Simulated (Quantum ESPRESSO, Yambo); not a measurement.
# GeH (chair-type functionalised monolayer): G0W0 with Yambo, start to end, part 3 of 3

Wanted: ground state, empty states, screening and self-energy for GeH (chair-type functionalised monolayer).

Quantum ESPRESSO 7.5 and Yambo 5.3.0; PBE and many-body steps on it, plane waves. Known limits of the many-body steps: not at the basis limit; no spin-orbit coupling.

So far. Step 3 (Bands along the symmetry lines): The gap is 1.008 eV, as in the run before at this level. Step 4 (Empty states on the mesh, 6×6×1 mesh, 137 bands): On this mesh the gap is 1.008 eV.

### Step 6. Screening and self-energy, 6×6×1 mesh, 137 bands, screening to 108.8 eV

G0W0 replaces the xc potential by the self-energy, built once from these orbitals. Only a window of levels is corrected, while the sums run over the empty bands that the input names.

This step: G0W0 on PBE, plane waves, norm-conserving pseudopotentials.

File gw1.in:

```
HF_and_locXC
gw0
dyson
ppa
em1d
rim_cut
rim_w
RandQpts= 3000000
RandGvec= 100 RL
CUTGeo= "slab z"
RandGvecW= 9 RL
EXXRLvcs= 116 Ry
VXCRLvcs= 464 Ry
Chimod= "HARTREE"
% BndsRnXp
 1 | 137 |
%
NGsBlkXp= 8 Ry
% LongDrXp
 1 | 1 | 0 |
%
% GbndRnge
 1 | 137 |
%
DysSolver= "n"
ExtendOut
PPAPntXp= 27.21138 eV
% QPkrange
 1 | 7 | 21 | 24 |
%
```

Started as:

```bash
$ OMP_NUM_THREADS=1 mpirun -n 4 yambo -F gw1.in -J gw1 -C gw1 > gw1.log
```

Log:

```text
 Yambo, version 5.3.0

 [02] CORE Variables Setup
 =========================

  [... cell, symmetries and grids as in the set-up ...]

  [02.05] Energies & Occupations
  ==============================

  [X] === General ===
  [X] Electronic Temperature                        :  0.000000  0.000000 [eV K]
  [X] Bosonic    Temperature                        :  0.000000  0.000000 [eV K]
  [X] Finite Temperature mode                       : no
  [X] El. density                                   :  0.18850E+24 [cm-3]
  [X] Fermi Level                                   : -2.091276 [eV]

  [X] === Gaps and Widths ===
  [X] Conduction Band Min                           :  1.007750 [eV]
  [X] Valence Band Max                              :  0.000000 [eV]
  [X] Filled Bands                                  :  23
  [X] Empty Bands                                   :   24  137
  [X] Direct Gap                                    :  1.007750 [eV]
  [X] Direct Gap localized at k                     :  1
  [X] Indirect Gap                                  :  1.007750 [eV]
  [X] Indirect Gap between kpts                     :  1  1
  [X] Last valence band width                       :  3.002820 [eV]
  [X] 1st conduction band width                     :  3.376807 [eV]

 [03] Transferred momenta grid and indexing
 ==========================================

 IBZ Q-points                                      :   7
 BZ  Q-points                                      :   36

 K/Q-points units:
 rlu = crystal or reduced units; cc = cartesian coordinates; iku = interal k-units

 Q [1]          [rlu]:  0.000000  0.000000  0.000000
 Q [2]          [rlu]: -0.18861E-17  0.16667       0.0000
 Q [3]          [rlu]: -0.37721E-17  0.33333       0.0000
 Q [4]          [rlu]:  0.56582E-17 -0.50000       0.0000
 Q [5]          [rlu]:  0.166667  0.166667  0.000000
 Q [6]          [rlu]:  0.166667  0.333333  0.000000
 Q [7]          [rlu]:  0.333333  0.333333  0.000000

 [04] Coloumb potential Random Integration (RIM)
 ===============================================

 Performing RIM of v_slab

  [04.01] RIM initialization
  ==========================

  * Diagonal components only detected *

  8 x (sBL volume)        :  0.033472 [a.u.]
  sBZ random points       :  3000000
  Points outside the sBZ  :  24000829
  RL volume               :  0.150624 [a.u.]
  Integrated volume       :  0.150619 [a.u.]

  [04.02] RIM integrals
  =====================

  Gamma point sphere radius             :  0.036904 [a.u.]
  Points outside the sphere             :  2398884
  [Int_sBZ(q=0) 1/q^2]*(Vol_sBZ)^(-1/3) =:  7.533495
                                 should be <:  7.795600

  Summary of Coulomb integrals for non-metallic bands |Q|[au] RIM/Bare

  Q [1] 0.100000E-4 0.966378 * Q [2] 0.157168 1.019306
  Q [5] 0.272223 1.030430 * Q [3] 0.314336 1.027095
  Q [6] 0.415828 1.018589 * Q [4] 0.471504 1.015058
  Q [7] 0.544446 1.011461
  Non-periodic chartesian directions : none
  Optical renormalization            :  32.12534 [au]
  Polarizability dimension           : length

 [05] Coloumb potential CutOffslab
 =================================

 Cut directionsZ
 Slab Cutoff:Z
 Symmetry test passed : yes

 [06] Dipoles
 ============

  [06.01] Setup: observables and procedures
  =========================================

 [07] Dynamic Dielectric Matrix (PPA)
 ====================================

 [WR./gw1//ndb.pp]---------------------------------------------------------------
  Brillouin Zone Q/K grids (IBZ/BZ)                :    7   36    7   36
  RL vectors                                       :   39853 [WF]
  Coulomb cutoff potential                         : slab z
  Electronic Temperature                           :  0.000000 [K]
  Bosonic    Temperature                           :  0.000000 [K]
  PPA    diel. fun.  energies                      : Perdew, Burke & Ernzerhof(X)+Perdew, Burke & Ernzerhof(C)
  wavefunctions                                    : Perdew, Burke & Ernzerhof(X)+Perdew, Burke & Ernzerhof(C)
  Global Gauge                                     : length
  X matrix size                                    :   617
  X band range                                     :    1  137
  X e/h energy range                               : -1.000000 -1.000000 [eV]
  X Time ordering                                  : R
  X Hxc Kernel                                     : HARTREE
  X Drude frequency                                :  0.000000  0.000000
  X poles                                          :  100.0000 [o/o]
  RL vectors in the sum                            :   39853
  [r,Vnl] included                                 : yes
  Field direction                                  :  0.707107E-5  0.707107E-5   0.00000
  BZ energy Double Grid                            : no
  BZ energy DbGd points                            : 0
  BZ Q point size factor                           : -1.000000
  X Optical Averaged directions                    : none

 [08] Local Exchange-Correlation + Non-Local Fock
 ================================================

 [VXC] Plane waves :  278087
 [EXS] Plane waves :   34749

 QP @ state[ 1 ] K range:   1   7
 QP @ state[ 1 ] b range:  21  24

 [xc] Functional : Perdew, Burke & Ernzerhof(X)+Perdew, Burke & Ernzerhof(C)
 [xc] LIBXC used to calculate xc functional
  PP Number of Atomic Species                      :  2
  NLCC RL compoments                               :  278087
  PP Number of Atomic Species                      :  2
  NLCC RL compoments                               :  278087

 [xc] E_xc :  -46.89961 [Ha]
      E_xc :  -93.79922 [Ry]

  Local XC kind (lXC) : Perdew, Burke & Ernzerhof(X)+Perdew, Burke & Ernzerhof(C)
  Non-Local XC kind (nlXC) : Hartree-Fock

  Corrections @ K [1] :  [eV]
 <21|nlXC|21> = -15.58315  0.97580E-17 <21|lXC|21> = -12.06486 -0.53007E-30
 <22|nlXC|22> = -14.34570  0.11206E-16 <22|lXC|22> = -13.05087 -0.37763E-15
 <23|nlXC|23> = -14.34574 -0.18324E-17 <23|lXC|23> = -13.05088  0.94408E-16
 <24|nlXC|24> = -9.603988 -0.35292E-17 <24|lXC|24> = -12.89272 -0.11060E-30

  Corrections @ K [2] :  [eV]
 <21|nlXC|21> = -15.68416  0.61949E-17 <21|lXC|21> = -12.17346 -0.37763E-15
 <22|nlXC|22> = -14.34158  0.23773E-17 <22|lXC|22> = -12.26728 -0.70806E-16
 <23|nlXC|23> = -14.19451 -0.20783E-17 <23|lXC|23> = -12.70192  0.14161E-15
 <24|nlXC|24> = -8.237925  0.32856E-17 <24|lXC|24> = -11.92281 -0.14161E-15

  Corrections @ K [3] :  [eV]
 <21|nlXC|21> = -14.81134 -0.43324E-17 <21|lXC|21> = -11.47060 -0.23602E-15
 <22|nlXC|22> = -15.76726  0.86814E-17 <22|lXC|22> = -12.26431 -0.89738E-31
[...]
Corrections @ K [4] :  [eV]
[...]
Corrections @ K [5] :  [eV]
[...]
Corrections @ K [6] :  [eV]
[...]
<24|nlXC|24> = -6.868742  0.11806E-17 <24|lXC|24> = -10.95680 -0.23602E-15

  Corrections @ K [7] :  [eV]
 <21|nlXC|21> = -13.79296  0.13335E-16 <21|lXC|21> = -10.96898  0.94408E-16
 <22|nlXC|22> = -15.55157  0.17162E-17 <22|lXC|22> = -12.01428 -0.18882E-15
 <23|nlXC|23> = -15.55155  0.16129E-16 <23|lXC|23> = -12.01426 -0.94408E-16
 <24|nlXC|24> = -3.666244 -0.51147E-18 <24|lXC|24> = -7.468573 -0.11801E-16

  [08.01] Hartree-Fock occupations report
  =======================================

  [Hartree-Fock] === General ===
  [Hartree-Fock] Electronic Temperature             :  0.000000  0.000000 [eV K]
  [Hartree-Fock] Bosonic    Temperature             :  0.000000  0.000000 [eV K]
  [Hartree-Fock] Finite Temperature mode            : no
  [Hartree-Fock] El. density                        :  0.18850E+24 [cm-3]
  [Hartree-Fock] Fermi Level                        : -2.091276 [eV]

  [Hartree-Fock] === Gaps and Widths ===
  [Hartree-Fock] Conduction Band Min                :  4.296479 [eV]
  [Hartree-Fock] Valence Band Max                   : -1.294861 [eV]
  [Hartree-Fock] Filled Bands                       :  23
  [Hartree-Fock] Empty Bands                        :   24  137
  [Hartree-Fock] Direct Gap                         :  5.591339 [eV]
  [Hartree-Fock] Direct Gap localized at k          :  1
  [Hartree-Fock] Indirect Gap                       :  5.591339 [eV]
  [Hartree-Fock] Indirect Gap between kpts          :  1  1
  [Hartree-Fock] Last valence band width            :  5.245254 [eV]
  [Hartree-Fock] 1st conduction band width          :  3.890408 [eV]

 [09] Dyson equation: Newton solver
 ==================================

  [09.01] RIM-W interpolation
  ===========================

  [WARNING] RIM-W works only for 2D semiconductors with slab cutoff
  Found compatible q grid: 2D
  q_min[ 1 ]:  0.16667      0.23454E-11   0.0000     [rlu]
   0.166667  0.083333  0.000000 [iku]
  q_min[ 2 ]:  0.18861E-17  0.16667       0.0000     [rlu]
   0.47270E-11  0.16667       0.0000     [iku]
  G-vectors :   9
  G-vectors loaded:   63
  Number of interpolated frequencies:  2

  Evaluating coefficients q = 0
  Evaluating coefficients q = 0

  [09.02] RIM-W integrals
  =======================

  8 x (sBL volume)        :  0.033472 [a.u.]
  sBZ random points       :  3000000
  Points outside the sBZ  :  24000829
  RL volume               :  0.150624 [a.u.]
  Integrated volume       :  0.150619 [a.u.]

  [09.03] RIM integrals
  =====================

  Comparison between head Wc = W - v averages: < Wc > [au] RIM-W/RIM

   < -Wc [Q = 1] > 0.348256E-1 0.771542E-4 * < -Wc [Q = 2] > 0.003596 0.003422
   < -Wc [Q = 3] > 0.599624E-3 0.583353E-3 * < -Wc [Q = 4] > 0.195273E-3 0.192345E-3
   < -Wc [Q = 5] > 0.898718E-3 0.871770E-3 * < -Wc [Q = 6] > 0.283640E-3 0.279704E-3
   < -Wc [Q = 7] > 0.133901E-3 0.132922E-3

  Comparison between head Wc = W - v averages: < Wc > [au] RIM-W/RIM

   < -Wc [G = 1,G`=0] > 0.348256E-1 0.771542E-4 * < -Wc [G = 2,G`=0] >-0.001726 0.000000
   < -Wc [G = 3,G`=0] >-0.001726 0.000000 * < -Wc [G = 4,G`=0] > 0.118085E-3  0.00000
   < -Wc [G = 5,G`=0] > 0.118072E-3  0.00000 * < -Wc [G = 6,G`=0] >-0.299566E-4  0.00000
   < -Wc [G = 7,G`=0] >-0.299434E-4  0.00000 * < -Wc [G = 8,G`=0] > 0.101950E-6  0.00000
   < -Wc [G = 9,G`=0] > 0.100792E-6  0.00000

 [10] G0W0 (W PPA)
 =================

 [  GW  ] Bands range     :    1  137
 [GW/PPA] G damping       :  0.100000 [eV]

 QP @ state[ 1 ] K range:   1   7
 QP @ state[ 1 ] b range:  21  24

  Sc/G bands                                       :    1  137
  Sc/G damping                                     :  0.100000 ev
  Sc bands terminator                              : no
  Sx RL components                                 :   34749

  QP @ state[ 1 ] K range                          :   1   7
  QP @ state[ 1 ] b range                          :  21  24
  GF energies kind                                 : Perdew, Burke & Ernzerhof(X)+Perdew, Burke & Ernzerhof(C)
  GF WF`s kind                                     : Perdew, Burke & Ernzerhof(X)+Perdew, Burke & Ernzerhof(C)
  Xs energies kind                                 : Perdew, Burke & Ernzerhof(X)+Perdew, Burke & Ernzerhof(C)
  Xs WF`s kind                                     : Perdew, Burke & Ernzerhof(X)+Perdew, Burke & Ernzerhof(C)

 [14] Game Over & Game summary
```

Hardware: 4 MPI ranks of Arm Neoverse V1, shared host.

This step gave:

| Item | Value |
| --- | --- |
| G0W0 gap on the mesh | 2.140 eV |
| starting gap on the mesh | 1.008 eV |
| k of the valence top | 0, 0, 0 |
| k of the conduction bottom | 0, 0, 0 |
| least direct G0W0 gap on the computed points | 2.140 eV |
| Z at the valence top | 0.7153 |
| Z at the conduction bottom | 0.7159 |

The gap on the mesh goes from 1.01 eV to 2.14 eV, a correction of +1.13 eV.

Limits: finite bands, cutoff and mesh; no spin-orbit coupling. v1 is the top filled band, c1 the lowest empty one. The levels before and after the correction (eV, zero at the valence-band top of each column):

```csv
,conduction bottom,valence top
Kohn-Sham,1.01,0.00
G0W0,2.14,0.00
```

```csv
,level,energy (eV)
Kohn-Sham,Γ v3,-2.435
Kohn-Sham,Γ v2-v1,0.000
Kohn-Sham,Γ c1,1.008
G0W0,Γ v3,-3.020
G0W0,Γ v2-v1,0.000
G0W0,Γ c1,2.140
```

### Step 7. Where the time went

Times are wall times on the hardware named with each run, good to a factor of about two.

```csv
step,time,memory (GiB)
ground state,59 s,1.2
bands along the symmetry lines,29 s,0.91
empty states on the mesh,1.7 min,2.1
```

### Step 8. What came out

```yaml
pbe_gap: 1.01 eV, direct
g0w0_gap_on_the_mesh: 2.14 eV
gw_settings: 6×6×1 mesh, 137 bands, screening to 108.8 eV, Godby-Needs plasmon pole
known_limits: not at the basis limit; no spin-orbit coupling
```

What this shows: G0W0 moves the gap on the mesh from 1.01 eV to 2.14 eV (+1.13 eV), with Z of 0.72 and 0.72 at the edges. The dearest step here is «screening and self-energy». Bands and cutoff are finite, so the gap is not at the basis limit. The miss can reach some tenths of an eV and take either sign; the mesh is an error of its own. The many-body steps are scalar-relativistic: spin-orbit coupling is not in them.

[Paths, hosts, dates, memory and timing lines, banners, echoed tables and standing remarks are left out of the program output.]

[Logs are printed without paths, hosts, clocks, repeated set-up lines and the standing remarks that a program may print on its own settings, such as how far it seeks lower states.]

[Runs of the session that timed out or met a known fault of the program may be left out.]

[Hosts, paths, dates, database ids (printed as entryN), source tags and the programs' standing remarks are cut or masked in the printed files.]
